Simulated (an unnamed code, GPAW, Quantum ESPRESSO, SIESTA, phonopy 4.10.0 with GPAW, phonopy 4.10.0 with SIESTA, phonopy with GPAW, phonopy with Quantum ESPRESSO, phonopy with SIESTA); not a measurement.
# Te2Mo (P-3m1): frozen phonons in the unit cell, part 2 of 2

Is this structure of Te2Mo (P-3m1) stable at the zone centre, and do the programs agree?

Quantum ESPRESSO 7.5; DFT LDA, scalar-relativistic, plane waves, JTH PAW pseudopotentials (first level; the others are named where they enter).

So far, highest optical zone-centre mode (no LO-TO term) (cm⁻¹): step 5 (force constants by phonopy, Quantum ESPRESSO LDA (own cell)) 256.

## (8) Force constants by phonopy, GPAW LDA (own cell)

Level of this step: DFT LDA, scalar-relativistic, plane waves, GPAW PAW setups (phonopy 4.10.0 with GPAW).

phonons.py

```python
import numpy as np
import phonopy

ph = phonopy.load('phonopy_disp.yaml', produce_fc=False, is_nac=False)
f = np.load('forces.npy')
ph.forces = f - f.mean(axis=1, keepdims=True)
ph.produce_force_constants()
ph.symmetrize_force_constants()
ph.run_qpoints([[0, 0, 0]])
print('THz', np.round(ph.qpoints.frequencies[0], 3))
ph.set_irreps([0, 0, 0], degeneracy_tolerance=0.05)
ph.show_irreps()
```

The run is started by

```sh
python phonons.py
```

The log of the run:

```text
THz [-0.     0.     0.     3.43   3.43   4.971  5.509  5.509  7.655]

-------------------------------
  Irreducible representations
-------------------------------
q-point: [0. 0. 0.]
Point group: -3m
Point group at q-point: -3m

Original rotation matrices:

     1         2         3         4         5         6
 --------  --------  --------  --------  --------  --------
  1  0  0  -1  0  0   0 -1  0   0  1  0  -1  1  0   1 -1  0
  0  1  0   0 -1  0   1 -1  0  -1  1  0  -1  0  0   1  0  0
  0  0  1   0  0 -1   0  0  1   0  0 -1   0  0  1   0  0 -1

     7         8         9        10        11        12
 --------  --------  --------  --------  --------  --------
  0  1  0   0 -1  0   1 -1  0  -1  1  0  -1  0  0   1  0  0
  1  0  0  -1  0  0   0 -1  0   0  1  0  -1  1  0   1 -1  0
  0  0 -1   0  0  1   0  0 -1   0  0  1   0  0 -1   0  0  1

Transformation matrix:

 1.000  0.000  0.000
 0.000  1.000  0.000
 0.000  0.000  1.000

Rotation matrices after transformation matrix:

     E         i        C3        S6        C3        S6
 --------  --------  --------  --------  --------  --------
  1  0  0  -1  0  0   0 -1  0   0  1  0  -1  1  0   1 -1  0
  0  1  0   0 -1  0   1 -1  0  -1  1  0  -1  0  0   1  0  0
  0  0  1   0  0 -1   0  0  1   0  0 -1   0  0  1   0  0 -1

    C2'       sgd       C2'       sgd       C2'       sgd
 --------  --------  --------  --------  --------  --------
  0  1  0   0 -1  0   1 -1  0  -1  1  0  -1  0  0   1  0  0
  1  0  0  -1  0  0   0 -1  0   0  1  0  -1  1  0   1 -1  0
  0  0 -1   0  0  1   0  0 -1   0  0  1   0  0 -1   0  0  1

Character table:

  1 (  -0.000): Not found. Try adjusting tolerance value in IRREPS.
    ( 3,   0.0) ( 3, 180.0) ( 0,   0.0) ( 0,   0.0) ( 0,   0.0) ( 0,   0.0)
    ( 1, 180.0) ( 1,   0.0) ( 1, 180.0) ( 1,   0.0) ( 1, 180.0) ( 1,   0.0)

  4 (   3.430): Eg
    ( 2,   0.0) ( 2,   0.0) ( 1, 180.0) ( 1, 180.0) ( 1, 180.0) ( 1, 180.0)
    ( 0,   0.0) ( 0,   0.0) ( 0,   0.0) ( 0,   0.0) ( 0,   0.0) ( 0,   0.0)

  6 (   4.971): A1g
    ( 1,   0.0) ( 1,   0.0) ( 1,   0.0) ( 1,   0.0) ( 1,   0.0) ( 1,   0.0)
    ( 1,   0.0) ( 1,   0.0) ( 1,   0.0) ( 1,   0.0) ( 1,   0.0) ( 1,   0.0)

  7 (   5.509): Eu
    ( 2,   0.0) ( 2, 180.0) ( 1, 180.0) ( 1,   0.0) ( 1, 180.0) ( 1,   0.0)
    ( 0,   0.0) ( 0,   0.0) ( 0,   0.0) ( 0,   0.0) ( 0,   0.0) ( 0,   0.0)

  9 (   7.655): A2u
    ( 1,   0.0) ( 1, 180.0) ( 1,   0.0) ( 1, 180.0) ( 1,   0.0) ( 1, 180.0)
    ( 1, 180.0) ( 1,   0.0) ( 1, 180.0) ( 1,   0.0) ( 1, 180.0) ( 1,   0.0)
```

Numbers from this step:

- highest optical zone-centre mode (no LO-TO term): 255.3 cm⁻¹
- lowest optical zone-centre mode: 114.4 cm⁻¹

No LO-TO term; unit eigenvectors of the mass-weighted matrix. The modes at Γ (shares of kinetic energy by element, %):

```
mode  frequency (cm⁻¹)  Mo %  Te %
   1               0.0    27    73
   2               0.0    27    73
   3               0.0    27    73
   4             114.4     0   100
   5             114.4     0   100
   6             165.8     0   100
   7             183.8    73    27
   8             183.8    73    27
   9             255.3    73    27
```

The highest optical mode goes from 255.8 cm⁻¹ in the first level to 255.3 cm⁻¹, in a cell 1.6 % smaller.

## (9) The two compared: Quantum ESPRESSO LDA JTH PAW 40 (own cell) and GPAW LDA 500 (own cell)

Modes are matched by rank at each shared wavevector, so modes of unlike symmetry can be paired where their order differs.

Numbers from this step:

| Property | Result |
| --- | --- |
| root-mean-square difference | 0.61 cm⁻¹ |
| largest difference | 1.37 cm⁻¹ |

Mode numbers are those of the first run; the acoustic modes at Γ are left out. Frequencies side by side, by row:

```
q (reciprocal lattice)  mode  Quantum ESPRESSO LDA JTH PAW 40 (own cell) (cm⁻¹)  GPAW LDA 500 (own cell) (cm⁻¹)
                 0 0 0     4                                              114.2                           114.4
                 0 0 0     5                                              114.2                           114.4
                 0 0 0     6                                              164.5                           165.8
                 0 0 0     7                                              183.6                           183.8
                 0 0 0     8                                              183.6                           183.8
                 0 0 0     9                                              255.8                           255.3
```

The largest difference on the solved modes is 1.37 cm⁻¹, 0.54 % of the first level's highest frequency.

## (10) Relaxing the cell, SIESTA LDA SZP

A level has its own equilibrium cell, which is sought here; levels that aren't relaxed below take the first one's cell. Strictly confined atomic orbitals (SZP) keep the basis small; forces then carry an error of the basis and a ripple from the real-space grid.

This step: DFT LDA, numerical atomic orbitals (SZP), PseudoDojo norm-conserving pseudopotentials converted to PSML (SIESTA 5.4.2).

relax.py

```python
import os
import numpy as np
from ase.io import read, write
from ase.units import Rydberg
from ase.calculators.siesta import Siesta
from ase.calculators.siesta.parameters import Species
from ase.constraints import FixSymmetry
from ase.optimize import BFGS
from ase.filters import FrechetCellFilter

def calculator(label):
    return Siesta(label='siesta', directory=label, command='mpirun -n 2 siesta < PREFIX.fdf > PREFIX.out', xc='PW92', basis_set='SZP',
                  energy_shift=0.02 * Rydberg, mesh_cutoff=800 * Rydberg, spin='non-polarized', pseudo_path=os.path.abspath('pseudo'), symlink_pseudos=True,
                  species=[Species(symbol=e, basis_set='SZP', pseudopotential=e + '.psml') for e in ['Mo', 'Te']],
                  fdf_arguments={'kgrid.MonkhorstPack': ['12 0 0 0.0', '0 12 0 0.0', '0 0 1 0.0'], 'SCF.DM.Tolerance': 1e-6, 'MaxSCFIterations': 200, 'SCF.MustConverge': True,
                                 'ElectronicTemperature': '0.1 eV', 'SCF.Mixer.Weight': 0.2, 'SCF.Mixer.History': 8, 'Diag.ParallelOverK': True,
                                 'Grid.CellSampling': ['0.5 0.5 0.0', '0.5 0.0 0.5', '0.0 0.5 0.5']})

atoms = read('POSCAR')
atoms.set_constraint(FixSymmetry(atoms, symprec=1e-3))
atoms.calc = calculator('relax')
opt = BFGS(FrechetCellFilter(atoms, mask=[1, 1, 0, 0, 0, 1]), trajectory='relax.traj')
if not opt.run(fmax=0.002, steps=80):
    raise RuntimeError('relaxation not converged')
print('cell', atoms.cell.cellpar().round(4), 'volume per atom', round(atoms.get_volume() / len(atoms), 4))
```

POSCAR

```
Mo Te
 1.0000000000000000
     3.4254698692278427    0.0000000000000000    0.0000000000000000
    -1.7127349096139213    2.9665439410832275    0.0000000000000000
     0.0000000000000000    0.0000000000000000   20.0000000000000000
 Mo  Te 
   1   2
Direct
  0.0000000000000000  0.0000000000000000  0.5000000000000000
  0.3333333333333333  0.6666666666666666  0.5928171000000000
  0.6666666666666666  0.3333333333333333  0.4071829000000000
```

The run is started by

```sh
python relax.py
```

The log of the run:

```text
[clock times left out]
Step          Energy          fmax
BFGS:    0    -7602.607030        0.400602
BFGS:    1    -7602.615610        0.383028
BFGS:    2    -7602.672240        0.074865
BFGS:    3    -7602.673799        0.017286
BFGS:    4    -7602.673814        0.012646
BFGS:    5    -7602.673832        0.000816
cell [  3.3282   3.3282  20.      90.      90.     120.    ] volume per atom 63.9527
```

Step by step:

```
step  energy less that of the first step (eV)  largest force (eV/Å)  volume (Å³)
   1                                   0.0000                0.3854       203.24
   2                                  -0.0086                0.3562       202.46
   3                                  -0.0652                0.0749       190.30
   4                                  -0.0668                0.0173       191.97
   5                                  -0.0668                0.0127       191.95
   6                                  -0.0668                0.0012       191.86
```

```
cell as run  before  after  change
      a (Å)   3.425  3.328  -2.8 %
      b (Å)   3.425  3.328  -2.8 %
```

The atoms that moved most (Å, along periodic axes as changes of fractional coordinates times the final cell, across vacuum about the mean position):

```
atom     dx     dy      dz  length
 Te2  0.000  0.000   0.078   0.078
 Te3  0.000  0.000  -0.078   0.078
```

Final coordinates:

```xyz
3
Lattice="3.3282 0.0000 0.0000 -1.6641 2.8823 0.0000 0.0000 0.0000 20.0000" Properties=species:S:1:pos:R:3
Mo    0.0000    0.0000   10.0000
Te    0.0000    1.9215   11.9347
Te    1.6641    0.9608    8.0653
```

Worked out from the results:

| Item | Value |
| --- | --- |
| area per atom | 3.198 Å² |

The free energy falls by 22.3 meV an atom, and the optimiser's largest gradient, the cell's included, ends at 8.2e-4 eV/Å.

## (11) Displaced cells, SIESTA LDA SZP (own cell)

In this tall cell the chosen directions point almost along c, so the in-plane shifts are only some thousandths of an Å and the in-plane and shear modes carry more noise.

forces.py

```python
import os
import numpy as np
from ase.io import read, write
from ase.units import Rydberg
from ase.calculators.siesta import Siesta
from ase.calculators.siesta.parameters import Species
from glob import glob

def calculator(label):
    return Siesta(label='siesta', directory=label, command='mpirun -n 2 siesta < PREFIX.fdf > PREFIX.out', xc='PW92', basis_set='SZP',
                  energy_shift=0.02 * Rydberg, mesh_cutoff=800 * Rydberg, spin='non-polarized', pseudo_path=os.path.abspath('pseudo'), symlink_pseudos=True,
                  species=[Species(symbol=e, basis_set='SZP', pseudopotential=e + '.psml') for e in ['Mo', 'Te']],
                  fdf_arguments={'kgrid.MonkhorstPack': ['12 0 0 0.0', '0 12 0 0.0', '0 0 1 0.0'], 'SCF.DM.Tolerance': 1e-6, 'MaxSCFIterations': 200, 'SCF.MustConverge': True,
                                 'ElectronicTemperature': '0.1 eV', 'SCF.Mixer.Weight': 0.2, 'SCF.Mixer.History': 8, 'Diag.ParallelOverK': True,
                                 'Grid.CellSampling': ['0.5 0.5 0.0', '0.5 0.0 0.5', '0.0 0.5 0.5']})

forces = []
for name in sorted(glob('POSCAR-*')):
    atoms = read(name, format='vasp')
    atoms.calc = calculator(name.replace('POSCAR', 'disp'))
    forces.append(atoms.get_forces())
    print(name, 'energy', round(atoms.get_potential_energy(), 6), 'eV  largest force', round(float(abs(forces[-1]).max()), 5), 'eV/A', flush=True)
np.save('forces.npy', np.array(forces))
```

POSCAR

```
Mo Te
 1.0000000000000000
     3.3282038847727082    0.0000000000000000    0.0000000000000000
    -1.6641019173863540    2.8823091276209789    0.0000000000000000
     0.0000000000000000    0.0000000000000000   20.0000000000000000
 Mo  Te 
   1   2
Direct
  0.0000000000000000  0.0000000000000000  0.5000000000000000
  0.3333333333333333  0.6666666666666666  0.5967371000000000
  0.6666666666666666  0.3333333333333333  0.4032629000000000
```

displace.py

```python
import phonopy
from phonopy.interface.calculator import read_crystal_structure, write_supercells_with_displacements

cell, info = read_crystal_structure('POSCAR', interface_mode='vasp')
ph = phonopy.Phonopy(cell, supercell_matrix=[1, 1, 1], primitive_matrix='P')
ph.generate_displacements(distance=0.02)
write_supercells_with_displacements('vasp', ph.supercell, ph.supercells_with_displacements)
ph.save('phonopy_disp.yaml')
print(len(ph.supercells_with_displacements), 'displaced supercells of', len(ph.supercell), 'atoms')
```

The run is started by

```sh
python displace.py
python forces.py
```

The log of the run:

```text
POSCAR-001 energy -7602.626815 eV  largest force 0.36096 eV/A
POSCAR-002 energy -7602.626948 eV  largest force 0.20114 eV/A
POSCAR-003 energy -7602.629552 eV  largest force 0.22272 eV/A
```

Numbers from this step:

- net force left over, by displaced cell: 3.10e-4, 0.00426, 0.00291 eV/Å

The largest force components lie between 0.20 and 0.36 eV/Å.

## (12) From forces to phonons, SIESTA LDA SZP (own cell)

phonons.py is that of step 8.

The run is started by

```sh
python phonons.py
```

The log of the run:

```text
THz [-0.     0.     0.     3.266  3.266  4.871  5.715  5.715  8.003]

-------------------------------
  Irreducible representations
-------------------------------
q-point: [0. 0. 0.]
Point group: -3m
Point group at q-point: -3m

Original rotation matrices:

     1         2         3         4         5         6
 --------  --------  --------  --------  --------  --------
  1  0  0  -1  0  0   0 -1  0   0  1  0  -1  1  0   1 -1  0
  0  1  0   0 -1  0   1 -1  0  -1  1  0  -1  0  0   1  0  0
  0  0  1   0  0 -1   0  0  1   0  0 -1   0  0  1   0  0 -1

     7         8         9        10        11        12
 --------  --------  --------  --------  --------  --------
[...]
Transformation matrix:

 1.000  0.000  0.000
 0.000  1.000  0.000
 0.000  0.000  1.000

Rotation matrices after transformation matrix:

     E         i        C3        S6        C3        S6
 --------  --------  --------  --------  --------  --------
[...]
C2'       sgd       C2'       sgd       C2'       sgd
 --------  --------  --------  --------  --------  --------
[...]
1  0  0  -1  0  0   0 -1  0   0  1  0  -1  1  0   1 -1  0
  0  0 -1   0  0  1   0  0 -1   0  0  1   0  0 -1   0  0  1

Character table:

  1 (  -0.000): Not found. Try adjusting tolerance value in IRREPS.
    ( 3,   0.0) ( 3, 180.0) ( 0,   0.0) ( 0,   0.0) ( 0,   0.0) ( 0,   0.0)
    ( 1, 180.0) ( 1,   0.0) ( 1, 180.0) ( 1,   0.0) ( 1, 180.0) ( 1,   0.0)

  4 (   3.266): Eg
    ( 2,   0.0) ( 2,   0.0) ( 1, 180.0) ( 1, 180.0) ( 1, 180.0) ( 1, 180.0)
[...]
6 (   4.871): A1g
[...]
7 (   5.715): Eu
[...]
9 (   8.003): A2u
    ( 1,   0.0) ( 1, 180.0) ( 1,   0.0) ( 1, 180.0) ( 1,   0.0) ( 1, 180.0)
    ( 1, 180.0) ( 1,   0.0) ( 1, 180.0) ( 1,   0.0) ( 1, 180.0) ( 1,   0.0)
```

Numbers from this step:

```yaml
highest_optical_zone_centre_mode_no_lo_to_term: 266.9 cm⁻¹
lowest_optical_zone_centre_mode: 108.9 cm⁻¹
```

No LO-TO term; unit eigenvectors of the mass-weighted matrix. The modes at Γ (shares of kinetic energy by element, %):

```
mode  frequency (cm⁻¹)  Mo %  Te %
   1               0.0    27    73
   2               0.0    27    73
   3               0.0    27    73
   4             108.9     0   100
   5             108.9     0   100
   6             162.5     0   100
   7             190.6    73    27
   8             190.6    73    27
   9             266.9    73    27
```

The highest optical mode goes from 256 cm⁻¹ in the first level to 267 cm⁻¹, in a cell 5.6 % smaller, which alone would push it that way.

## (13) Side by side: Quantum ESPRESSO LDA JTH PAW 40 (own cell) and SIESTA LDA SZP (own cell)

Modes are paired by rank here, not by symmetry.

Numbers from this step:

```yaml
root_mean_square_difference: 6.86 cm⁻¹
largest_difference: 11.17 cm⁻¹
```

Mode numbers are those of the first run; the acoustic modes at Γ are left out. Frequencies side by side, by row:

```
q (reciprocal lattice)  mode  Quantum ESPRESSO LDA JTH PAW 40 (own cell) (cm⁻¹)  SIESTA LDA SZP (own cell) (cm⁻¹)
                 0 0 0     4                                              114.2                             108.9
                 0 0 0     5                                              114.2                             108.9
                 0 0 0     6                                              164.5                             162.5
                 0 0 0     7                                              183.6                             190.6
                 0 0 0     8                                              183.6                             190.6
                 0 0 0     9                                              255.8                             266.9
```

The largest difference on the solved modes is 11.2 cm⁻¹, 4.4 % of the first level's highest frequency, between 256 and 267 cm⁻¹ as paired by rank.

## (14) The ladder

Results are set side by side.

Optical modes at the zone centre, no LO-TO term. Levels:

```
                                     level  volume (Å³/atom)  highest (cm⁻¹)  median (cm⁻¹)  lowest optical (cm⁻¹)  imaginary modes
Quantum ESPRESSO LDA JTH PAW 40 (own cell)             67.75           255.8            174                  114.2                0
                   GPAW LDA 500 (own cell)             66.66           255.3          174.8                  114.4                0
                 SIESTA LDA SZP (own cell)             63.95           266.9          176.5                  108.9                0
```

The highest mode spans 255.3 to 266.9 cm⁻¹ over the rows.

## (15) What came out

| Property | Result |
| --- | --- |
| space group after relaxation | P-3m1 |
| highest and lowest optical mode, Quantum ESPRESSO LDA JTH PAW 40 (own cell) | 256 and 114 cm⁻¹ |
| highest and lowest optical mode, GPAW LDA 500 (own cell) | 255 and 114 cm⁻¹ |
| highest and lowest optical mode, SIESTA LDA SZP (own cell) | 267 and 109 cm⁻¹ |
| highest optical zone-centre mode (no LO-TO term) (first level) | 255.8 cm⁻¹ |

With Quantum ESPRESSO LDA the optical modes of Te2Mo at the zone centre run from 114 to 256 cm⁻¹, so it is stable at Γ. Each in its own relaxed cell, GPAW LDA 500 misses Quantum ESPRESSO LDA JTH PAW 40 by 0.24 %, and SIESTA LDA SZP, the farthest, misses it by 2.7 % of its highest frequency (root mean square). GPAW LDA 500 (own cell) and SIESTA LDA SZP (own cell) stand 2.8 % apart by the same measure. The cell of SIESTA LDA SZP differs by 5.6 % in volume, so its closeness in frequency holds a cancellation. Where modes are paired by rank, a crossing of modes can hide larger changes than these shares show. No row of the table has an imaginary mode at the zone centre; other wavevectors were not solved. These are harmonic frequencies at zero temperature: anharmonic shifts and linewidths and thermal expansion are left out. Spin-orbit coupling is left out, which can matter for the heavy elements here. The sheet is repeated along c with vacuum between and no cut of the Coulomb interaction. The unnamed code's run uses PAW files made for PBE under another functional. The sheet was typed on a prototype. The electrons are smeared by 0.1 eV in the forces, which acts like an electron temperature; in a metal or semimetal, modes can move by several per cent with it and with the k mesh.

[Host names and launcher messages were left out of these logs when they were recorded.]

[Logs are printed without paths, hosts, clocks, repeated set-up lines and the standing remarks that a program may print on its own settings, such as how far it seeks lower states.]

[Hosts, paths, dates, database ids (printed as entryN), source tags and the programs' standing remarks are cut or masked in the printed files.]
